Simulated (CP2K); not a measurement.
# Core excitations of chloroketene, part 3 of 3

Where do the core excitations of chloroketene lie (Cl L₂,₃ and C K edges), and which settings decide that?

CP2K 2026.2; core excitations of chloroketene by linear-response TDDFT with core-valence separation.

So far. Step 7 (Another functional, Cl L₂,₃ edge): The lowest line over the strength cut lies at 199.50 eV, against 198.26 eV (PBEh(45%), aug-pc-2). Step 8 (Another basis, Cl L₂,₃ edge): The lowest line over the strength cut lies at 198.06 eV, against 198.26 eV (PBEh(45%), aug-pc-2).

### Step 9. Another basis, C K edge

Level of this step: core excitations by linear-response TDDFT with core-valence separation, all-electron GAPW, PBEh(45%) (CP2K).

Changed: basis from aug-pc-2 to pc-1.

Contents of run.inp:

```
&GLOBAL
  PROJECT mol
  RUN_TYPE ENERGY
  PRINT_LEVEL LOW
  PREFERRED_DIAG_LIBRARY SCALAPACK
&END GLOBAL
&FORCE_EVAL
  &DFT
    BASIS_SET_FILE_NAME EMSL_BASIS_SETS
    POTENTIAL_FILE_NAME POTENTIAL
    AUTO_BASIS RI_XAS MEDIUM
    CHARGE 0
    &MGRID
      CUTOFF 300
      REL_CUTOFF 50
      NGRIDS 5
    &END MGRID
    &QS
      METHOD GAPW
    &END QS
    &POISSON
      PERIODIC NONE
      PSOLVER WAVELET
    &END POISSON
    &SCF
      SCF_GUESS ATOMIC
      EPS_SCF 1.0E-07
      MAX_SCF 60
    &END SCF
    &XC
      &XC_FUNCTIONAL
        &HYB_GGA_XC_PBEH
          _BETA 0.45
        &END HYB_GGA_XC_PBEH
      &END XC_FUNCTIONAL
      &HF
        FRACTION 0.45
        &MEMORY
          MAX_MEMORY 4800
        &END MEMORY
      &END HF
    &END XC
    &XAS_TDP
      &DONOR_STATES
        DEFINE_EXCITED BY_INDEX
        ATOM_LIST 2 3
        STATE_TYPES 1s 1s
        N_SEARCH 8
        LOCALIZE
      &END DONOR_STATES
      TAMM_DANCOFF T
      N_EXCITED 30
      GRID C 150 200
      &KERNEL
        RI_REGION 3
        &XC_FUNCTIONAL
          &HYB_GGA_XC_PBEH
            _BETA 0.45
          &END HYB_GGA_XC_PBEH
        &END XC_FUNCTIONAL
        &EXACT_EXCHANGE
          FRACTION 0.45
        &END EXACT_EXCHANGE
      &END KERNEL
    &END XAS_TDP
    &LOCALIZE
    &END LOCALIZE
  &END DFT
  &SUBSYS
    &CELL
      ABC 12 12 12
      PERIODIC NONE
    &END CELL
    &TOPOLOGY
      &CENTER_COORDINATES
      &END CENTER_COORDINATES
    &END TOPOLOGY
    &COORD
      O     1.998761   -0.176348   -0.266475
      C     0.846870   -0.009492   -0.092243
      C    -0.448097    0.177655    0.101416
      Cl   -1.561255   -1.126379   -0.179807
      H    -0.836279    1.134565    0.437109
    &END COORD
    &KIND O
      BASIS_SET pc-1
      POTENTIAL ALL
    &END KIND
    &KIND C
      BASIS_SET pc-1
      POTENTIAL ALL
    &END KIND
    &KIND Cl
      BASIS_SET pc-1
      POTENTIAL ALL
    &END KIND
    &KIND H
      BASIS_SET pc-1
      POTENTIAL ALL
    &END KIND
  &END SUBSYS
&END FORCE_EVAL
```

Launch:

```
OMP_NUM_THREADS=2 cp2k.psmp -i run.inp -o run.out
```

Numbers of over 12 decimals in the logs are rounded to 6 here.

The program printed:

```text
 [... SCF ...]
 Total energy:                                              -611.851583
 [...]
  # Start of calculations for donor state of type 1s for atom   2 of kind C
    The following localized MO(s) have been associated with the donor state(s)
    based on the overlap with the components of a minimal STO basis:
                                             Spin   MO index     overlap(sum)
                                                1          3          0.99867
[...]
Mulliken population analysis retricted to the associated MO(s) yields:
                                                  Spin  MO index     charge
                                                     1         4      0.999
    Calculations done:
    First singlet XAS excitation energy (eV):                281.834836
  !===========================================================================!
  !     End of TDDFPT driven X-rays absorption spectroscopy calculations      !
  !===========================================================================!
 ENERGY| Total FORCE_EVAL ( QS ) energy [hartree]           -611.851583
```

The job ended after 33 s (2 threads of Arm Neoverse V1, shared host; peak memory 1.1 GiB; 50 s of CPU time).

Against PBEh(45%) in aug-pc-2, the leading lines move by -0.02 eV (C2, to 281.59) and -0.03 eV (C3, to 283.98). The next line of C2 over the strength cut lies 3.41 eV higher, against 3.34.

| atom | energy (eV) | states | strength, one atom |
| --- | --- | --- | --- |
| C2 (bonded to C and O) | 281.59 | 1 | 0.0759 |
|  | 285.00 | 1 | 0.0769 |
|  | 288.15 | 1 | 0.0017 |
|  | 290.35 | 1 | 0.0078 |
| C3 (bonded to C, Cl and H) | 281.83 | 1 | 0.0150 |
|  | 283.98 | 1 | 0.0440 |
|  | 284.90 | 1 | 0.0196 |
|  | 286.75 | 1 | 0.0425 |

### Step 10. Another basis, Cl L₂,₃ edge

Changed: basis from aug-pc-2 to aug-pc-1.

Contents of run.inp:

```
&GLOBAL
  PROJECT mol
  RUN_TYPE ENERGY
  PRINT_LEVEL LOW
  PREFERRED_DIAG_LIBRARY SCALAPACK
&END GLOBAL
&FORCE_EVAL
  &DFT
    BASIS_SET_FILE_NAME EMSL_BASIS_SETS
    POTENTIAL_FILE_NAME POTENTIAL
    AUTO_BASIS RI_XAS MEDIUM
    CHARGE 0
    &MGRID
      CUTOFF 300
      REL_CUTOFF 50
      NGRIDS 5
    &END MGRID
    &QS
      METHOD GAPW
    &END QS
    &POISSON
      PERIODIC NONE
      PSOLVER WAVELET
    &END POISSON
    &SCF
      SCF_GUESS ATOMIC
      EPS_SCF 1.0E-07
      MAX_SCF 60
    &END SCF
    &RELATIVISTIC
      METHOD ZORA
      ZORA_TYPE MP
      TRANSFORMATION ATOM
    &END RELATIVISTIC
    &XC
      &XC_FUNCTIONAL
        &HYB_GGA_XC_PBEH
          _BETA 0.45
        &END HYB_GGA_XC_PBEH
      &END XC_FUNCTIONAL
      &HF
        FRACTION 0.45
        &MEMORY
          MAX_MEMORY 4800
        &END MEMORY
      &END HF
    &END XC
    &XAS_TDP
      &DONOR_STATES
        DEFINE_EXCITED BY_INDEX
        ATOM_LIST 4
        STATE_TYPES 2p
        N_SEARCH 8
        LOCALIZE
      &END DONOR_STATES
      TAMM_DANCOFF T
      N_EXCITED 16
      EXCITATIONS RCS_SINGLET
      EXCITATIONS RCS_TRIPLET
      SOC
      GRID Cl 150 200
      &KERNEL
        RI_REGION 3
        &XC_FUNCTIONAL
          &HYB_GGA_XC_PBEH
            _BETA 0.45
          &END HYB_GGA_XC_PBEH
        &END XC_FUNCTIONAL
        &EXACT_EXCHANGE
          FRACTION 0.45
        &END EXACT_EXCHANGE
      &END KERNEL
    &END XAS_TDP
    &LOCALIZE
    &END LOCALIZE
  &END DFT
  &SUBSYS
    &CELL
      ABC 12 12 12
      PERIODIC NONE
    &END CELL
    &TOPOLOGY
      &CENTER_COORDINATES
      &END CENTER_COORDINATES
    &END TOPOLOGY
    &COORD
      O     1.998761   -0.176348   -0.266475
      C     0.846870   -0.009492   -0.092243
      C    -0.448097    0.177655    0.101416
      Cl   -1.561255   -1.126379   -0.179807
      H    -0.836279    1.134565    0.437109
    &END COORD
    &KIND O
      BASIS_SET aug-pc-1
      POTENTIAL ALL
    &END KIND
    &KIND C
      BASIS_SET aug-pc-1
      POTENTIAL ALL
    &END KIND
    &KIND Cl
      BASIS_SET aug-pc-1
      POTENTIAL ALL
    &END KIND
    &KIND H
      BASIS_SET aug-pc-1
      POTENTIAL ALL
    &END KIND
  &END SUBSYS
&END FORCE_EVAL
```

The program printed:

```text
 [... SCF ...]
 Total energy:                                              -614.001341
 [...]
  # Start of calculations for donor state of type 2p for atom   4 of kind Cl
    The following localized MO(s) have been associated with the donor state(s)
    based on the overlap with the components of a minimal STO basis:
                                             Spin   MO index     overlap(sum)
                                                1          6          1.61489
[...]
1         8      1.000
    Calculations done:
    First singlet XAS excitation energy (eV):                198.703909
    First triplet XAS excitation energy (eV):                198.488347
    First SOC XAS excitation energy (eV):                    197.964347
  !===========================================================================!
  !     End of TDDFPT driven X-rays absorption spectroscopy calculations      !
  !===========================================================================!
 ENERGY| Total FORCE_EVAL ( QS ) energy [hartree]           -614.001341
```

Wall time 42 s (2 threads); peak memory 1.2 GiB; 67 s of CPU time.

The lowest line over the strength cut lies at 198.11 eV, against 198.26 eV (PBEh(45%), aug-pc-2).

| atom | energy (eV) | states | strength, one atom |
| --- | --- | --- | --- |
| Cl4 (bonded to C) | 198.11 | 2 | 0.0050 |
|  | 199.63 | 2 | 0.0032 |
|  | 201.61 | 1 | 0.0010 |
|  | 202.26 | 2 | 0.0020 |

### Step 11. The Cl L₂,₃ edge level by level

| level | exact exchange (%) | Cl4 (eV) |
| --- | --- | --- |
| PBEh(45%) | 45 | 198.3 |
| BHandHLYP | 50 | 199.5 |
| PBEh(45%) + GW2X | 45 | 201.0 |

First maxima of the broadened partial spectra.

### Step 12. The C K edge level by level

| level | exact exchange (%) | C2 (eV) | C3 (eV) |
| --- | --- | --- | --- |
| PBEh(45%) | 45 | 281.61 | 284.01* |
| PBEh(45%) + GW2X | 45 | 287.61 | 288.70* |

Leading lines; a star marks one with a weaker line over the strength cut below it.

### Step 13. Results

| Property | Result |
| --- | --- |
| C 1s ionisation energy, PBEh(45%) + GW2X | C2 295.91 and C3 292.49 eV |
| Cl L₂,₃ edge, leading lines, PBEh(45%) + GW2X | Cl4 200.99 eV |
| C K edge, leading lines, PBEh(45%) + GW2X | C2 287.61 eV and C3 288.70 eV |

**Reading.** At PBEh(45%) + GW2X the leading lines run from C2 (bonded to C and O) to C3 (bonded to C, Cl and H) over 1.09 eV. Lines are vertical, at one geometry, with no vibrational structure. GW2X ionisation energies and lines can be off by 1 to 2 eV either way, and a good line position may hide errors that cancel. Rydberg lines, and the discretised continuum above threshold, depend on the basis and the box.

[Banner, clock and machine lines of the logs are left out without a mark of their own.]

[Logs are printed without paths, hosts, clocks, repeated set-up lines and the standing remarks that a program may print on its own settings, such as how far it seeks lower states.]

[Hosts, paths, dates, database ids (printed as entryN), source tags and the programs' standing remarks are cut or masked in the printed files.]
